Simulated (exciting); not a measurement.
# LaGaO3: the La L₃ edge from the Bethe–Salpeter equation

How far do the exchange and direct terms reshape the La L₃ edge of LaGaO3?

Main program and level: exciting sodium; X-ray absorption, core-level Bethe-Salpeter equation, exchange and statically screened direct term, Tamm-Dancoff, all-electron LAPW+lo LDA.

## 1. The starting structure

The structure is cubic, space group Pm-3m (No. 221). The conventional cell has a = 3.913 Å, b = 3.913 Å, c = 3.913 Å, α = 90.00°, β = 90.00°, γ = 90.00°. La has 12 O at 2.77 Å nearest. Ga has 6 O at 1.96 Å nearest. Nearest to O lie 2 Ga at 1.96 Å and 4 La at 2.77 Å. Farther neighbours and most contacts between anions are not listed.

Coordinates:

```xyz
5
Lattice="3.9135 0.0000 0.0000 0.0000 3.9135 0.0000 0.0000 0.0000 3.9135" Properties=species:S:1:pos:R:3 pbc="T T T"
La    1.9567    1.9567    1.9567
Ga    0.0000    0.0000    0.0000
O     1.9567    0.0000    0.0000
O     0.0000    0.0000    1.9567
O     0.0000    1.9567    0.0000
```

Differences between curves are given as r.m.s. difference over r.m.s. height.

## 2. Ground state

The species files are the program's own, with muffin-tin radii set in the input.

input.xml

```
<input>
  <title>LaGaO3</title>
  <structure speciespath="." autormt="false" epslat="1.0e-5">
    <crystal>
      <basevect>7.3953600394 0.0000000000 0.0000000000</basevect>
      <basevect>0.0000000000 7.3953600394 0.0000000000</basevect>
      <basevect>0.0000000000 0.0000000000 7.3953600394</basevect>
    </crystal>
    <species speciesfile="La.xml" rmt="2.287">
      <atom coord="0.5000000000 0.5000000000 0.5000000000"/>
    </species>
    <species speciesfile="Ga.xml" rmt="2.079">
      <atom coord="0.0000000000 0.0000000000 0.0000000000"/>
    </species>
    <species speciesfile="O.xml" rmt="1.507">
      <atom coord="0.5000000000 0.0000000000 0.0000000000"/>
      <atom coord="0.0000000000 0.0000000000 0.5000000000"/>
      <atom coord="0.0000000000 0.5000000000 0.0000000000"/>
    </species>
  </structure>
  <groundstate do="fromscratch" xctype="LDA_PW" ngridk="4 4 4" rgkmax="7" gmaxvr="14" nempty="8" swidth="0.001" maxscl="100" epsengy="1e-5"/>
</input>
```

On the command line:

```
> OMP_NUM_THREADS=1 mpirun -n 2 exciting
```

Numbers of over 12 decimals in the logs are rounded to 6 here.

What it wrote:

```text
EXCITING SODIUM started
********************************************************************************
* Ground-state run starting from atomic densities                              *
********************************************************************************
+ Starting initialization                                                      +
[... lattice and species ...]
 Spin treatment                             :    spin-unpolarised
 Number of Bravais lattice symmetries       :      48
[...]
+ Self-consistent loop stopped                                                 +
 STATE.OUT is written
********************************************************************************
* Groundstate module stopped                                                   *
********************************************************************************
 Total time spent (seconds)                 :        68.30
- CAUTION! Warnings have been written in file WARNING.OUT !                    -
| EXCITING SODIUM stopped                                                      =
[key lines of the parts left out:]
Total energy                               :    -10657.31762656
Fermi energy                               :         0.35349182
```

Wall time 69 s (2 MPI ranks of Arm Neoverse V2, shared host).

The warnings file holds hints only, no warning.

The mesh shows a gap of 3.29 eV. Core levels (Dirac, from the valence top):

```tsv
atom	level	energy (eV)
La	2p3/2	-5387.1
La	3s1/2	-1307.5
La	3p1/2	-1160.6
La	3p3/2	-1080.2
La	3d3/2	-822.1
La	3d5/2	-804.9
La	4s1/2	-256.7
La	4p1/2	-202.7
La	4p3/2	-185.4
La	4d3/2	-96.7
La	4d5/2	-93.7
```

## 3. A richer basis for the empty states

Each species file gets more local orbitals, built from u and its energy derivative at 0.15 Ha and u at 0.9 Ha.

input.xml is that of step 2.

SPECIES.xml, added lines

```
<lo l="L">  <!-- L = 0, 1, 2, and 3 from Cs on -->
  <wf matchingOrder="0" trialEnergy="0.1500" searchE="false"/>
  <wf matchingOrder="1" trialEnergy="0.1500" searchE="false"/>
  <wf matchingOrder="0" trialEnergy="0.9000" searchE="false"/>
</lo>
```

On the command line:

```
> OMP_NUM_THREADS=1 mpirun -n 2 exciting
```

What it wrote:

```text
EXCITING SODIUM started
********************************************************************************
* Ground-state run starting from atomic densities                              *
********************************************************************************
+ Starting initialization                                                      +
[... lattice and species ...]
 Spin treatment                             :    spin-unpolarised
 Number of Bravais lattice symmetries       :      48
[...]
+ Self-consistent loop stopped                                                 +
 STATE.OUT is written
********************************************************************************
* Groundstate module stopped                                                   *
********************************************************************************
 Total time spent (seconds)                 :        76.25
- CAUTION! Warnings have been written in file WARNING.OUT !                    -
| EXCITING SODIUM stopped                                                      =
[key lines of the parts left out:]
Total energy                               :    -10657.31839682
Fermi energy                               :         0.35378947
```

Run time: 78 s. Hardware: 2 MPI ranks.

Against the first ground state the total energy moves by -4 meV an atom and the gap by 0.00 eV.

## 4. Screening, kernels and BSE for La atom 1

The absorber has 12 O at 2.77 Å (cuboctahedral, site symmetry m-3m).

Changes to input.xml since step 3:

```diff
@@ -20,3 +20,19 @@
   </structure>
-  <groundstate do="fromscratch" xctype="LDA_PW" ngridk="4 4 4" rgkmax="7" gmaxvr="14" nempty="8" swidth="0.001" maxscl="100" epsengy="1e-5"/>
+  <groundstate do="skip" xctype="LDA_PW" ngridk="4 4 4" rgkmax="7" gmaxvr="14" nempty="8" swidth="0.001" maxscl="100" epsengy="1e-5"/>
+  <xs xstype="BSE" ngridk="3 3 3" ngridq="3 3 3" vkloff="0.097 0.273 0.493" rgkmax="7" nempty="38" gqmax="3" lmaxapwwf="5" lmaxemat="3" broad="0.06284" tevout="true">
+    <energywindow intv="197.653 199.270" points="439"/>
+    <screening screentype="full" nempty="58"/>
+    <BSE xas="true" xasspecies="1" xasatom="1" xasedge="L3" bsetype="singlet" nstlxas="1 34"/>
+    <qpointset>
+      <qpoint>0 0 0</qpoint>
+    </qpointset>
+    <plan>
+      <doonly task="xsgeneigvec"/>
+      <doonly task="writepmatxs"/>
+      <doonly task="scrgeneigvec"/>
+      <doonly task="scrwritepmat"/>
+      <doonly task="screen"/>
+      <doonly task="scrcoulint"/>
+    </plan>
+  </xs>
 </input>
```

input.xml for the exchange start (cutoff and plan only)

```
  gqmax="2"
  <plan>
    <doonly task="exccoulint"/>
  </plan>
```

input.xml for the last start (plan only)

```
  <plan>
    <doonly task="bse"/>
  </plan>
```

On the command line:

```
> OMP_NUM_THREADS=1 mpirun -n 2 exciting
> OMP_NUM_THREADS=1 mpirun -n 2 exciting
> OMP_NUM_THREADS=2 exciting
```

What it wrote:

```text
| EXCITING SODIUM started for task xsgeneigvec ( 301)                          =
One-shot GS runs for BSE calculations
One-shot GS runs for k+qmt/2 grids
Info(xsgeneigvec): Generating eigenvectors for Q-point      1
Info(xsgeneigvec): Generation of eigenvectors finished
| EXCITING SODIUM started for task writepmatxs ( 320)                          =
Info(writepmatxs): Momentum matrix elements finished
| EXCITING SODIUM started for task scrgeneigvec ( 401)                         =
One-shot GS runs for BSE calculations
One-shot GS runs for k+qmt/2 grids
[...]
Info(setup_bse_block): Setting up RR part of hamiltonian
Info(setup_bse_block): Singlet spin state
Info(bse): Diagonalizing RR Hamiltonian (TDA)
Info(bse): Invoking Lapack routine ZHEEVR
      3672 eigen solutions found in the interval:
         i1=       1 i2=    3672
Info(bse): Writing excition energies and oscillator strengths to text file.
Info(makespectrum_dist): Making spectrum using formula for coupling with time reversed AR basis.
Info(makespectrum_dist): Using formalism for vanishing momentum transfer.
Info(writederived): Writing quantities derived from the macroscopic dielectric function.
Info(bselauncher): Spectrum finished for iqmt=  1
Info(bselauncher): All done for BSE type singlet
```

The job ended after 15 min (2 MPI ranks).

Wall time by task: xsgeneigvec 15 s, writepmatxs 11 s, scrgeneigvec 13 s, scrwritepmat 4.7 s, screen 59 s, scrcoulint 3.2 min, exccoulint 9.7 min, bse 36 s.

The La L₃ spectrum of La atom 1 (energy from the Kohn–Sham onset, core level to the lowest empty state found on the meshes used, 5390.40 eV; the ground-state mesh sets it, and the shifted mesh has its lowest transition 0.34 eV above it; Im ε scaled to the maximum of the singlet run; cut below the end of the band set):

```tsv
E (eV)	Im ε
-11.0	0.03
-10.5	0.03
-10.0	0.03
-9.5	0.03
-9.0	0.04
-8.5	0.04
-8.0	0.05
-7.5	0.05
-7.0	0.06
-6.5	0.06
-6.0	0.07
-5.5	0.08
-5.0	0.10
-4.5	0.11
-4.0	0.14
-3.5	0.16
-3.0	0.20
-2.5	0.25
-2.0	0.32
-1.5	0.42
-1.0	0.54
-0.5	0.69
0.0	0.83
0.5	0.95
1.0	1.00
1.5	0.95
2.0	0.83
2.5	0.70
3.0	0.58
3.5	0.49
4.0	0.41
4.5	0.34
5.0	0.28
5.5	0.24
6.0	0.22
6.5	0.20
7.0	0.19
7.5	0.18
8.0	0.17
8.5	0.17
9.0	0.16
9.5	0.16
10.0	0.17
10.5	0.17
11.0	0.17
11.5	0.18
12.0	0.18
12.5	0.19
13.0	0.19
13.5	0.20
14.0	0.20
14.5	0.20
15.0	0.20
15.5	0.20
16.0	0.20
16.5	0.20
17.0	0.20
17.5	0.21
18.0	0.21
18.5	0.21
19.0	0.21
19.5	0.22
20.0	0.22
20.5	0.22
21.0	0.22
```

Maxima (height): 1.0 eV (1.00).

The Hamiltonian has 3672 rows. The lowest groups of eigenvalues and the brightest ones, on the scale above (the program counts from the shifted mesh's onset, 0.34 eV higher). Core spinors bring spin-forbidden partners, so dark means forbidden by spin or by symmetry, and the shifted mesh splits states that symmetry would keep together:

```tsv
energy (eV)	states within 10 meV	relative strength
-11.917	4	dark
-11.874	4	dark
-11.863	8	dark
-11.774	6	dark
-11.763	2	dark
-11.745	4	dark
-0.485	4	0.43
-0.452	4	0.44
0.655	4	0.25
0.981	4	0.69
1.018	4	0.37
1.074	4	1.00
1.096	4	0.96
```

## 5. Independent particles

Changes to input.xml since step 4:

```diff
@@ -24,3 +24,3 @@
     <screening screentype="full" nempty="58"/>
-    <BSE xas="true" xasspecies="1" xasatom="1" xasedge="L3" bsetype="singlet" nstlxas="1 34"/>
+    <BSE xas="true" xasspecies="1" xasatom="1" xasedge="L3" bsetype="IP" nstlxas="1 34"/>
     <qpointset>
@@ -29,8 +29,3 @@
     <plan>
-      <doonly task="xsgeneigvec"/>
-      <doonly task="writepmatxs"/>
-      <doonly task="scrgeneigvec"/>
-      <doonly task="scrwritepmat"/>
-      <doonly task="screen"/>
-      <doonly task="scrcoulint"/>
+      <doonly task="bse"/>
     </plan>
```

On the command line:

```
> OMP_NUM_THREADS=2 exciting
```

What it wrote:

```text
| EXCITING SODIUM started for task bse ( 445)                                  =
Info(bselauncher): Init time:    1.464447
Info(bselauncher): Setting up and diagonalizing BSE Hamiltonian.
Info(bselauncher): Using momentum transfer vectors from list :   1 to  1
Info(bselauncher): Distributing qmt-points over   1 processes.
Info(bselauncher): BSE type: IP
Info(bselauncher): Momentum transfer list index: iqmt=  1
Info(bselauncher): Momentum transfer: vqmtl=   0.000   0.000   0.000
Info(bse): Inspecting occupations...
Info(setranges_modxs): Number of non-reduced k-points:       27
[...]
highest unoccupied state:  55
  Opening gap with a scissor of:      0.000/H      0.000/eV
Info(select_transitions): Number of participating transitions:    3672
Info(bse): Selecting transitions...
Info(bse):bsegap (eV):  5390.743047
Info(bse): IP requested, nothing much to do
Info(bse): Writing excition energies and oscillator strengths to text file.
Info(makespectrum_dist): Making spectrum using formula for coupling with time reversed AR basis.
Info(makespectrum_dist): Using formalism for vanishing momentum transfer.
Info(writederived): Writing quantities derived from the macroscopic dielectric function.
Info(bselauncher): Spectrum finished for iqmt=  1
Info(bselauncher): All done for BSE type IP
```

Run time: 3 s. Hardware: 2 threads.

Maxima (height): 3.5 eV (0.87). The spectrum differs from the singlet run by 59 % r.m.s. Moving the earlier curve by +2.5 eV leaves 11 %. The highest maximum lies at 3.5 eV (0.87), against 1.0 eV (1.00).

## 6. Exchange alone

Changes to input.xml since step 5:

```diff
@@ -24,3 +24,3 @@
     <screening screentype="full" nempty="58"/>
-    <BSE xas="true" xasspecies="1" xasatom="1" xasedge="L3" bsetype="IP" nstlxas="1 34"/>
+    <BSE xas="true" xasspecies="1" xasatom="1" xasedge="L3" bsetype="RPA" nstlxas="1 34"/>
     <qpointset>
```

On the command line:

```
> OMP_NUM_THREADS=2 exciting
```

What it wrote:

```text
| EXCITING SODIUM started for task bse ( 445)                                  =
Info(bselauncher): Init time:    1.461148
Info(bselauncher): Setting up and diagonalizing BSE Hamiltonian.
Info(bselauncher): Using momentum transfer vectors from list :   1 to  1
Info(bselauncher): Distributing qmt-points over   1 processes.
Info(bselauncher): BSE type: RPA
Info(bselauncher): Momentum transfer list index: iqmt=  1
Info(bselauncher): Momentum transfer: vqmtl=   0.000   0.000   0.000
Info(bse): Inspecting occupations...
Info(setranges_modxs): Number of non-reduced k-points:       27
[...]
Info(setup_bse_block): Setting up RR part of hamiltonian
Info(setup_bse_block): Using RPA approximation
Info(bse): Diagonalizing RR Hamiltonian (TDA)
Info(bse): Invoking Lapack routine ZHEEVR
      3672 eigen solutions found in the interval:
         i1=       1 i2=    3672
Info(bse): Writing excition energies and oscillator strengths to text file.
Info(makespectrum_dist): Making spectrum using formula for coupling with time reversed AR basis.
Info(makespectrum_dist): Using formalism for vanishing momentum transfer.
Info(writederived): Writing quantities derived from the macroscopic dielectric function.
Info(bselauncher): Spectrum finished for iqmt=  1
Info(bselauncher): All done for BSE type RPA
```

It took 36 s on 2 threads.

Maxima (height): 3.5 eV (0.87). The spectrum is that of the independent-particle run within 1 %.

## 7. Direct term alone

Changes to input.xml since step 6:

```diff
@@ -24,3 +24,3 @@
     <screening screentype="full" nempty="58"/>
-    <BSE xas="true" xasspecies="1" xasatom="1" xasedge="L3" bsetype="RPA" nstlxas="1 34"/>
+    <BSE xas="true" xasspecies="1" xasatom="1" xasedge="L3" bsetype="triplet" nstlxas="1 34"/>
     <qpointset>
```

On the command line:

```
> OMP_NUM_THREADS=2 exciting
```

What it wrote:

```text
| EXCITING SODIUM started for task bse ( 445)                                  =
Info(bselauncher): Init time:    1.460952
Info(bselauncher): Setting up and diagonalizing BSE Hamiltonian.
Info(bselauncher): Using momentum transfer vectors from list :   1 to  1
Info(bselauncher): Distributing qmt-points over   1 processes.
Info(bselauncher): BSE type: triplet
Info(bselauncher): Momentum transfer list index: iqmt=  1
Info(bselauncher): Momentum transfer: vqmtl=   0.000   0.000   0.000
Info(bse): Inspecting occupations...
[...]
Info(setup_bse_block): Setting up RR part of hamiltonian
Info(setup_bse_block): Triplet spin state
Info(bse): Diagonalizing RR Hamiltonian (TDA)
Info(bse): Invoking Lapack routine ZHEEVR
      3672 eigen solutions found in the interval:
         i1=       1 i2=    3672
Info(bse): Writing excition energies and oscillator strengths to text file.
Info(makespectrum_dist): Making spectrum using formula for coupling with time reversed AR basis.
Info(makespectrum_dist): Using formalism for vanishing momentum transfer.
Info(writederived): Writing quantities derived from the macroscopic dielectric function.
Info(bselauncher): Spectrum finished for iqmt=  1
Info(bselauncher): All done for BSE type triplet
```

It took 34 s on 2 threads.

Maxima (height): 1.0 eV (1.00). The spectrum is that of the singlet run within 1 %.

(Part 1 of 2 ends here.)

[Banner, clock and machine lines of the logs are left out without a mark of their own.]

[Logs are printed without paths, hosts, clocks, repeated set-up lines and the standing remarks that a program may print on its own settings, such as how far it seeks lower states.]

[Hosts, paths, dates, database ids (printed as entryN), source tags and the programs' standing remarks are cut or masked in the printed files.]
